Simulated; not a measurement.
## Band gap of CdF2 (fluorite (111) film, 1 layers) from density functionals to GW

What gap does each level of theory give for CdF2 (fluorite (111) film, 1 layers), and in what time?

Main program and level: unnamed code; density functionals, hybrids and G0W0, plane waves, PAW.

**1. The starting structure**

The cell holds 3 atoms: 2 F and 1 Cd. Its edges and angles: a = 3.810 Å, b = 3.810 Å, c = 26.100 Å, α = 90.0°, β = 90.0°, γ = 120.0°. It derives from CdF2. Vacuum lies along c.

The structure was relaxed with LDA (ions only). The runs that relaxed it are not among those shown. The default PAW set here is soft_2. Its files were made with PBE. The Coulomb interaction is cut off across the vacuum.

**2. LDA on the 6×6×1 mesh**

Levels along a band path and on the mesh show where this functional puts the band edges.

This step: DFT, LDA, plane waves, PAW.

Contents of input.yaml:

```yaml
crystal:
  lattice:
    - [3.809891337, 0.0, 0.0]
    - [-1.9049456685, 3.2994626835, 0.0]
    - [0.0, 0.0, 26.1]
  atoms:
    - { symbol: F, position: [0.6666666667, 0.3333333333, 0.4722661405] }
    - { symbol: Cd, position: [0.0, 0.0, 0.5] }
    - { symbol: F, position: [0.3333333333, 0.6666666667, 0.5277338595] }
  periodic: [true, true, false]
kpoints:
  mp_grid: { grid: [6, 6, 1] }
  band_path:
    path:
      - [0, 0, 0]
      - [0.5, 0, 0]
      - [0.3333333333333, 0.3333333333333, 0]
      - [0, 0, 0]
    npoints: 10
hamiltonian:
  xc: lda
scf:
  occupations: { method: fermi_dirac, width: 0.02 }
  n_extra_bands: 5
output:
  eigenvalues: true
  forces: true
  stress: true
  write_density: true
  write_potential: true
  elf: true
  volumetric_format: npy
```

Command:

```console
> dft run input.yaml --threads 8 --pin off --max-ram 17510MiB --backend cpu --events-out ev --progress --plain --runs-dir out
```

Numbers of over 12 decimals in the logs are rounded to 6 here.

The log of the run:

```text
scf.n_extra_bands = 5 over 17 filled bands (N_el = 34.0): the run solves 22 bands
Engine: dft, aarch64-unknown-linux-gnu
Pseudopotentials: kind: paw
Pseudopotential: F, paw, valence charge 7, recommended cutoff 420 eV (normal), F.paw
Pseudopotential: Cd, paw, valence charge 20, recommended cutoff 420 eV (normal), Cd.paw
Functional definition: SPW92
  exchange = slater_x
  correlation = pw_c
Crystal: 3 atoms, lattice volume = 328.093 Å³
Basis set: ecut = 420 eV, 6411 PW (Γ)
Bands: 22, of which v1, the nominal top of the filled ones, is band 17 counted from 1 (16 counted from 0)
Symmetry: 12 space group operations
Space group: P-3m1 (ITA 164), of the structure as read, at distance tolerance 6.9e-5 Å
k-points: 7 of 36
Non-local potential: F, projectors of the file, l = 0: 2, l = 1: 2, l = 2: 1
Non-local potential: Cd, projectors of the file, l = 0: 3, l = 1: 2, l = 2: 2, l = 3: 1
PAW form: soft (Blöchl's): semilocal exchange-correlation on the pseudo side does not see the compensation charge
PAW frozen core: F, regenerated for the run's functional, and the local potential with it (the file was generated under x = pbe(κ = 0.804, μ = 0.219515), c = pbe(β = 0.066725))
PAW frozen core: Cd, regenerated for the run's functional, and the local potential with it (the file was generated under x = pbe(κ = 0.804, μ = 0.219515), c = pbe(β = 0.066725))
PAW one-centre angular grid: F, 110 points (default); XC on 64 Gauss nodes
PAW one-centre angular grid: Cd, 590 points (default); XC on 64 Gauss nodes
Initial density: superposition of atomic densities (neutral atoms: chi_scale 0, normalization atom), corrected by the library's trained network
Initial wavefunctions: pseudopotential atomic-orbital guess
Functional: x = slater, c = lda
SCF iter   1: F=—  HF=-9705.445763 eV  |F-HF|=—  |Δ(HF+E_count)|=         —  Δρ=7.64e-3  dr2=1.43e-1  ethr=1.77e-3  ⟨swp⟩=9.4  Hψ=958  notcnv=0
preconditioner: auto → none  [insulator: Δε(μ)=2.975 eV  Ē_g=13.856 eV  σ=0.020 eV  W_gap=1.00  n_scr=14 (ndim 8)  ℏωp=10.5 eV  f_vac=0.841  D(μ)=0.00/eV (n_scr^D=0)  ε∞_Penn≈1.6]
SCF iter   2: F=—  HF=-9705.415669 eV  |F-HF|=—  |Δ(HF+E_count)|=   3.01e-2  Δρ=4.92e-3  dr2=4.32e-2  ethr=4.19e-4  ⟨swp⟩=3.1  Hψ=355  notcnv=0  defer=7
SCF iter   3: F=—  HF=-9705.403568 eV  |F-HF|=—  |Δ(HF+E_count)|=   1.21e-2  Δρ=8.14e-4  dr2=1.38e-3  ethr=1.27e-4  ⟨swp⟩=3.0  Hψ=307  notcnv=0  defer=7
SCF iter   4: F=—  HF=-9705.403368 eV  |F-HF|=—  |Δ(HF+E_count)|=   2.00e-4  Δρ=3.08e-4  dr2=1.12e-4  ethr=4.06e-6  ⟨swp⟩=3.3  Hψ=314  notcnv=0  defer=7
SCF iter   5: F=—  HF=-9705.403500 eV  |F-HF|=—  |Δ(HF+E_count)|=   1.32e-4  Δρ=3.13e-5  dr2=1.83e-6  ethr=3.30e-7  ⟨swp⟩=3.9  Hψ=319  notcnv=0  defer=7
SCF iter   6: F=—  HF=-9705.403524 eV  |F-HF|=—  |Δ(HF+E_count)|=   2.37e-5  Δρ=8.62e-6  dr2=1.57e-7  ethr=5.37e-9  ⟨swp⟩=3.4  Hψ=383  notcnv=0  defer=7
SCF iter   7: F=-9705.403525 eV  HF=-9705.403525 eV  |F-HF|=2.72e-9  |Δ(HF+E_count)|=   5.31e-7  Δρ=2.84e-6  dr2=1.51e-8  ethr=2.94e-10  ⟨swp⟩=21.9  Hψ=1427  notcnv=0
SCF 1 converged in 7 iterations: F = -9705.403525 eV  dr2 = 1.51e-8
[...]
NSCF: frozen V_eff on 31 k-points
WARN: The output density's exchange-correlation potential varies sharply where the density is thin. Do not read a vacuum level from v_tot or v_xc, or from such a field of the output density. On a cell that repeats whose density bears no net charge and no dipole along the vacuum's axis use v_es (v_loc + v_h of the components); under efield.dipole_correction with no amplitude use v_es + v_field, which holds any externa [...]
SCF converged after 7 iterations
Free energy (F): -9705.403525 eV
Harris-Foulkes:  -9705.403525 eV  (|F-HF|=2.72e-9)
Internal energy: -9705.403525 eV  (E = F + TS)
E sigma→0 (E₀):  -9705.403525 eV
Fermi energy:    -6.614047 eV
--- Per-component energies (eV) ---
  E_band       = -978.693796
  E_kinetic    = 911.200062
  E_local      = -52507.077160  (includes V_loc(G=0)·N_el)
  E_nonlocal   = 195.353318
  E_hartree    = 25760.058737
  E_xc         = -328.064894
  E_vxc        = -418.825804  (∫ρ·V_xc dr)
  E_paw        = -4324.723471  (= ΣΔE_a)
  E_vpaw       = -679.471376  (= ΣTr[D̂ρ^β])
  E_aug_tail   = 0.004055  (compensation charges beyond the density's cutoff)
  E_ewald      = 20586.852755
  E_core_change = 0.993072  (= ΣΔE_core)
  E_smearing   = -0.000000  (= −TS)
  E_closure    = -0.000000  (closes the sum)
  Σ components = -9705.403525   (vs F -9705.403525, Δ=0.00e0)
--- Forces (eV/Å), atoms counted from 1 ---
  atom   1  F      0.00000000    -0.00000000     0.00054064
  atom   2  Cd     0.00000000     0.00000000     0.00000000
  atom   3  F     -0.00000000     0.00000000    -0.00054064
  max |Σ_I F_I| component: 2.10e-28 eV/Å
--- 2D stress c σ (N/m, compression-positive) ---
       -5.570305       0.000000       0.000000
        0.000000      -5.570305       0.000000
        0.000000       0.000000       0.000000
  P = ½ c Tr σ = -5.5703 N/m
--- Band table (eV; the first three rows and the last of 7) ---
  k-point 0: bands = [... 13 lower, -9.3790, -9.2024, -8.5598, -8.5598, -5.0032, -1.5641 (-1.5641°), -0.0016 (-0.0485°?), 0.2597, ... 1 higher]
  k-point 1: bands = [... 13 lower, -9.4030, -9.0677, -8.5949, -8.4600, -4.3045, -1.2498 (-1.2498°), 0.3559 (0.3181°?), 0.6383, ... 1 higher]
  k-point 2: bands = [... 13 lower, -9.9607, -8.8171, -8.7525, -8.3120, -2.8591, -0.4070 (-0.4069°), 1.1903 (1.1876°), 1.7517, ... 1 higher]
  k-point 6: bands = [... 13 lower, -10.1296, -9.2933, -8.5332, -8.5332, -1.6811, 0.8055, 2.2570, 2.2570, ... 1 higher]
  ° read free of the cell's end (the report's vacuum.weakly_bound_levels)
  °? not known for the slab's own: over its row's bound_up_to_ev there, or no deeper under its free states than its continued_xc_part_ev in size
```

Elapsed: 1.4 s, on 8 threads of Arm Neoverse V1, shared host; peak memory 0.58 GiB.

Reading the cycles: dr2 is the Hartree energy of the density residual (eV), the measure of convergence; HF is the Harris–Foulkes estimate of the energy, which meets the free energy F at convergence.

This step gave:

```
filled bands                    : 17
gap                             : 3.245 eV
valence top at                  : M
conduction bottom at            : Γ
least direct gap                : 3.557 eV
cell height                     : 26.10 Å
thickness between outer atoms   : 1.448 Å
ionisation potential (top face) : 8.248 eV
electron affinity (top face)    : 5.003 eV
```

Over mesh and path the gap is 3.245 eV, from k = (0.500, 0.000, 0.000) to k = Γ. The least direct gap found is 3.557 eV, at k = Γ. The program's warnings for this run: xc potential rough in thin density.

**3. LDA+SOC on the 6×6×1 mesh**

This run has two-component orbitals with spin-orbit coupling.

This step: DFT, LDA with spin-orbit coupling, plane waves, PAW.

input.yaml, the sections that differ from step 2:

```yaml
kpoints:
  mp_grid: { grid: [6, 6, 1] }
  band_path:
    path: [[0.0, 0.0, 0.0], [0.5, 0.0, 0.0], [0.3333333333, 0.3333333333, 0.0]]
    npoints: 1
scf:
  occupations: { method: fixed }
  n_extra_bands: 10
magnetization:
  noncollinear: true
  spin_orbit: true
output:
  eigenvalues: true
  forces: true
  stress: true
# crystal, hamiltonian: as in step 2
```

The log of the run:

```text
[...]
non-collinear run that drives no moment, with spin-orbit: no starting moment large enough to seed its density (crystal.atoms[].spin), no starting occupations that ask for one, no magnetisation constraint and no magnetic field, so the semilocal B_xc is pinned to zero
Crystal: 3 atoms, lattice volume = 328.093 Å³
Basis set: ecut = 420 eV, 6411 PW (Γ)
Bands: 44, of which v1, the nominal top of the filled ones, is band 34 counted from 1 (33 counted from 0)
Symmetry: 12 space group operations + 12 with time reversal
[...]
k-points: 7 of 36
Projection manifold: j_resolved (fully-relativistic pseudo-atomic orbitals)
[...]
atom   2  Cd     0.00000000     0.00000000     0.00000000
  atom   3  F     -0.00000000     0.00000000    -0.00187245
  max |Σ_I F_I| component: 2.17e-19 eV/Å
--- 2D stress c σ (N/m, compression-positive) ---
       -5.580170       0.000000       0.000000
        0.000000      -5.580170       0.000000
        0.000000       0.000000       0.000000
  P = ½ c Tr σ = -5.5802 N/m
--- Band table (eV; the first three rows and the last of 7) ---
  k-point 0: bands = [... 30 lower, -8.6073, -8.6073, -8.5002, -8.5002, -5.0033, -5.0033, -1.5714 (-1.5714°), -1.5714 (-1.5714°), ... 6 higher]
  k-point 1: bands = [... 30 lower, -8.5988, -8.5988, -8.4476, -8.4476, -4.3051, -4.3051, -1.2575 (-1.2574°), -1.2575 (-1.2574°), ... 6 higher]
  k-point 2: bands = [... 30 lower, -8.7534, -8.7534, -8.3073, -8.3073, -2.8600, -2.8600, -0.4175 (-0.4175°), -0.4175 (-0.4175°), ... 6 higher]
  k-point 6: bands = [... 30 lower, -8.5547, -8.5547, -8.5121, -8.5121, -1.6812, -1.6812, 0.7841, 0.7841, ... 6 higher]
  ° read free of the cell's end (the report's vacuum.weakly_bound_levels)
[key lines of the parts left out:]
SCF converged after 8 iterations
Magnetization: |M| = 0.0000 μB,  M = (+0.0000, +0.0000, +0.0000) μB
Free energy (F): -9708.002861 eV
Fermi energy:    -8.244088 eV
```

Elapsed: 4.9 s, on 8 threads; peak memory 1.4 GiB.

Numbers from this step:

- gap: 3.241 eV
- valence top at: M
- conduction bottom at: Γ
- least direct gap: 3.497 eV
- cell height: 26.10 Å
- thickness between outer atoms: 1.448 Å
- ionisation potential (top face): 8.244 eV
- electron affinity (top face): 5.003 eV

Over mesh and listed points the gap is 3.241 eV, from k = (0.500, 0.000, 0.000) to k = Γ. The least direct gap found is 3.497 eV, at k = Γ. LDA+SOC against LDA: 3.241 − 3.245 = −0.004 eV, with the same mesh, set of files (read in its fully relativistic form for the spin-orbit run) and cutoff, and both edges at the same k points. The spin-orbit run sees mesh and listed points alone, so its gap is an upper bound: the coupling can move an edge off these points, and the change over the zone, its sign included where it is small, is not known.

**4. HSE06 on the 6×6×1 mesh**

HSE06 mixes in a quarter of exact exchange at short range.

This step: DFT, HSE06, plane waves, PAW.

input.yaml, as its differences from that of step 3:

```diff
@@ -16,12 +16,7 @@
 hamiltonian:
-  xc: lda
+  xc: hse06
 scf:
   occupations: { method: fixed }
-  n_extra_bands: 10
-magnetization:
-  noncollinear: true
-  spin_orbit: true
+  n_extra_bands: 5
 output:
   eigenvalues: true
-  forces: true
-  stress: true
```

The log of the run:

```text
[...]
davidson cushion auto → on  (no smearing: the cushion is to keep the highest requested band from converging to the state above it; pin scf.eigensolver.cushion to override)
Crystal: 3 atoms, lattice volume = 328.093 Å³
Basis set: ecut = 420 eV, 6411 PW (Γ)
Bands: 22, of which v1, the nominal top of the filled ones, is band 17 counted from 1 (16 counted from 0)
[... 1 set-up line as in the run before ...]
[...]
k-points: 7 of 36
[...]
k-point 0: bands = [... 13 lower, -10.2684, -10.2229, -9.5363, -9.5363, -3.7808, -0.8976, 0.0735, 0.3524, ... 1 higher]
  k-point 1: bands = [... 13 lower, -10.4460, -10.0935, -9.5489, -9.3986, -3.0838, -0.5587, 0.4485, 0.7299, ... 1 higher]
  k-point 2: bands = [... 13 lower, -10.9745, -9.8602, -9.7312, -9.2225, -1.5511, 0.3922, 1.5148, 1.8458, ... 1 higher]
  k-point 6: bands = [... 13 lower, -11.1439, -10.1854, -9.5279, -9.5279, -0.1738, 1.8828, 3.2592, 3.2592, ... 1 higher]
  the weakly bound empty levels are not read free of the cell's end (exact_exchange)
[key lines of the parts left out:]
Free energy (F): -9875.036949 eV
Fermi energy:    -9.152211 eV
```

The job ended after 26 s (8 threads; peak memory 4.1 GiB).

This step gave:

```yaml
gap: 5.371 eV
valence_top_at: M
conduction_bottom_at: Γ
least_direct_gap: 5.755 eV
ionisation_potential_top_face: 9.152 eV
electron_affinity_top_face: 3.781 eV
exact_exchange_fraction: 0.25
```

Over mesh and listed points the gap is 5.371 eV, from k = (0.500, 0.000, 0.000) to k = Γ. The least direct gap found is 5.755 eV, at k = Γ. HSE06 against LDA: 5.371 − 3.245 = +2.126 eV, with the same mesh, files and cutoff, and both edges at the same k points.

**5. G0W0@LDA, 6×6×1 mesh, 390 empty bands, screening to 65 eV**

G0W0 replaces the xc potential by a self-energy built once from the orbitals of the start. Levels are corrected in the window of bands that the input names, at points of the mesh.

This step: G0W0 on LDA, plane waves, PAW.

input.yaml, as its differences from that of step 4:

```diff
@@ -12,11 +12,12 @@
   mp_grid: { grid: [6, 6, 1] }
-  band_path:
-    path: [[0.0, 0.0, 0.0], [0.5, 0.0, 0.0], [0.3333333333, 0.3333333333, 0.0]]
-    npoints: 1
 hamiltonian:
-  xc: hse06
+  xc: lda
 scf:
   occupations: { method: fixed }
-  n_extra_bands: 5
-output:
-  eigenvalues: true
+  convergence: { dr2_threshold: 1.0e-10 }
+gw:
+  n_empty_bands: 390
+  ecut_chi: 65.0
+  qp_bands: [v2, c2]
+  qp_kpoints: band_edges
+  screening: { model: contour_deformation }
```

The log of the run:

```text
[...]
Crystal: 3 atoms, lattice volume = 328.093 Å³
Basis set: ecut = 420 eV, 6411 PW (Γ)
Bands: 21, of which v1, the nominal top of the filled ones, is band 17 counted from 1 (16 counted from 0)
[... 1 set-up line as in the run before ...]
[...]
k-points: 7 of 36
[...]
5    19      0.2924    -4.2329    -2.6936    -8.6353  0.8581     2.0596     2.0011  root
     6    16     -8.5333   -31.9017     5.7005   -24.3732  0.7460   -10.4567   -10.3613  root
     6    17     -8.5333   -31.9017     5.7005   -24.3732  0.7460   -10.4567   -10.3613  root
     6    18     -1.6811   -11.9597    -3.3481   -17.7119  0.8142     0.8686     0.7229  root ?
     6    19      0.8054    -4.5891    -2.9629    -9.3699  0.8357     2.6691     2.6233  root
[key lines of the parts left out:]
SCF converged after 8 iterations
Free energy (F): -9705.403525 eV
Fermi energy:    -8.248549 eV
```

It took 63 s on 8 threads; peak memory 3.4 GiB; 7.8 min of CPU time.

This step gave:

```
bands summed                                    : 407
plane waves in the screening matrix             : 425
G0W0 gap over the corrected points              : 6.880 eV
k of the valence top                            : 0, -0.5, 0
k of the conduction bottom                      : 0, 0, 0
starting gap on the mesh                        : 3.245 eV
Z at the valence top                            : 0.7628
Z at the conduction bottom                      : 0.8604
least direct G0W0 gap over the corrected points : 7.289 eV
```

Over all 7 irreducible mesh points the G0W0 gap is 6.880 eV, from k = (0.000, -0.500, 0.000) to k = Γ. The LDA gap of this run on the mesh is 3.245 eV. The two states that bound the G0W0 gap lie that far apart at the start, so the correction of the gap is 6.880 − 3.245 = +3.635 eV. The program marks 5 of the 28 corrected levels as in doubt (energies apart), neither edge state among them.

**6. All levels together**

Each gap is the least one over the points named; times are wall times on shared hosts, not benchmarks. A G0W0 time includes the run's own self-consistent start. Runs with listed points see these and the mesh alone, so an edge that moves elsewhere is missed. Rows marked * are further runs, not shown as steps, whose inputs differ from the G0W0 step on the same start in the columns given; solver thresholds can differ too. Rows marked ? have an edge level that the program doubts. Symmetry makes (0.500, 0.000, 0.000) and (0.000, -0.500, 0.000) one point.

| level | mesh | files, cutoff | bands summed, screening | points | gap (eV) | valence top | conduction bottom | least direct gap (eV) | time |
| --- | --- | --- | --- | --- | --- | --- | --- | --- | --- |
| LDA | 6×6×1 | soft_2 PAW, 420 eV | - | mesh and path | 3.245 | (0.500, 0.000, 0.000) | Γ | 3.557 | 1.4 s |
| LDA+SOC | 6×6×1 | soft_2 PAW, 420 eV | - | mesh and listed points | 3.241 | (0.500, 0.000, 0.000) | Γ | 3.497 | 4.9 s |
| HSE06 | 6×6×1 | soft_2 PAW, 420 eV | - | mesh and listed points | 5.371 | (0.500, 0.000, 0.000) | Γ | 5.755 | 26 s |
| G0W0@LDA*? | 6×6×1 | soft_2 PAW, 420 eV | 177, 36 eV | all 7 irreducible mesh points | 7.461 | (0.000, -0.500, 0.000) | Γ | 7.830 | 15 s |
| G0W0@LDA | 6×6×1 | soft_2 PAW, 420 eV | 407, 65 eV | all 7 irreducible mesh points | 6.880 | (0.000, -0.500, 0.000) | Γ | 7.289 | 63 s |

**7. Summary of results**

```yaml
lda_over_mesh_and_path: 3.245 eV
lda_soc_over_mesh_and_listed_points: 3.241 eV
hse06_over_mesh_and_listed_points: 5.371 eV
g0w0_lda_407_bands_6x6x1_over_all_7_irreducible_mesh_points: 6.880 eV
known_limits: finite bands, screening cutoff and k mesh; no spin-orbit coupling in G0W0; d shells not analysed; screening cutoff under 40 eV in some runs
```

**Reading.** The rows run from 3.241 eV (LDA+SOC) to 7.461 eV (G0W0@LDA (177 bands, 6×6×1)). They differ in bands and screening cutoff of G0W0 and the points over which the gap was sought as well as in level, so only pairs that share these are like for like. LDA+SOC against LDA: 3.241 − 3.245 = −0.004 eV, with the same mesh, set of files (read in its fully relativistic form for the spin-orbit run) and cutoff, and both edges at the same k points. The spin-orbit run sees mesh and listed points alone, so its gap is an upper bound: the coupling can move an edge off these points, and the change over the zone, its sign included where it is small, is not known. HSE06 against LDA: 5.371 − 3.245 = +2.126 eV, with the same mesh, files and cutoff, and both edges at the same k points. G0W0@LDA (407 bands, 6×6×1) moves the gap of its own start on the mesh by 6.880 − 3.245 = +3.635 eV, between the same two levels. Both edges that LDA shows over mesh and path lie at k points where levels were corrected. Levels at other points were not corrected, so a lower G0W0 gap elsewhere in the zone is not ruled out. What spin-orbit coupling does to the G0W0 levels was not computed, so no sum with the G0W0 gap is formed. For G0W0@LDA: from 177 bands and 36 eV to 407 bands and 65 eV the gap moves by 6.880 − 7.461 = −0.581 eV; bands and screening cutoff rise together, so their parts are not told apart. Two runs can't test a law of convergence, so the limit is not known. For G0W0@LDA (407 bands, 6×6×1): the program marks 5 of the 28 corrected levels as in doubt (energies apart), neither edge state among them. The G0W0 runs are scalar-relativistic. One-shot GW is known to converge slowly in bands for compounds with shallow d shells. The cell holds Cd; the filling of the d shell and its place against the gap were not analysed here. No pair of G0W0 runs that differ in the mesh alone is shown (6×6×1 is a supercell whose nearest images lie 23 Å apart), so the error from the mesh is not known here. G0W0 is shown with one set of atomic data (soft_2 PAW), so the error from the files is not known here. A screening cutoff under 40 eV is crude: G0W0@LDA with 177 bands at 36 eV.

[Paths, hosts, dates, memory and timing lines, banners, echoed tables and standing remarks are left out of the program output.]

[Logs are printed without paths, hosts, clocks, repeated set-up lines and the standing remarks that a program may print on its own settings, such as how far it seeks lower states.]

[Runs of the session that timed out or met a known fault of the program may be left out.]

[Cells called generated may have been cut or substituted from an entry of the Crystallography Open Database or the Materials Project.]

[Hosts, paths, dates, database ids (printed as entryN), source tags and the programs' standing remarks are cut or masked in the printed files.]
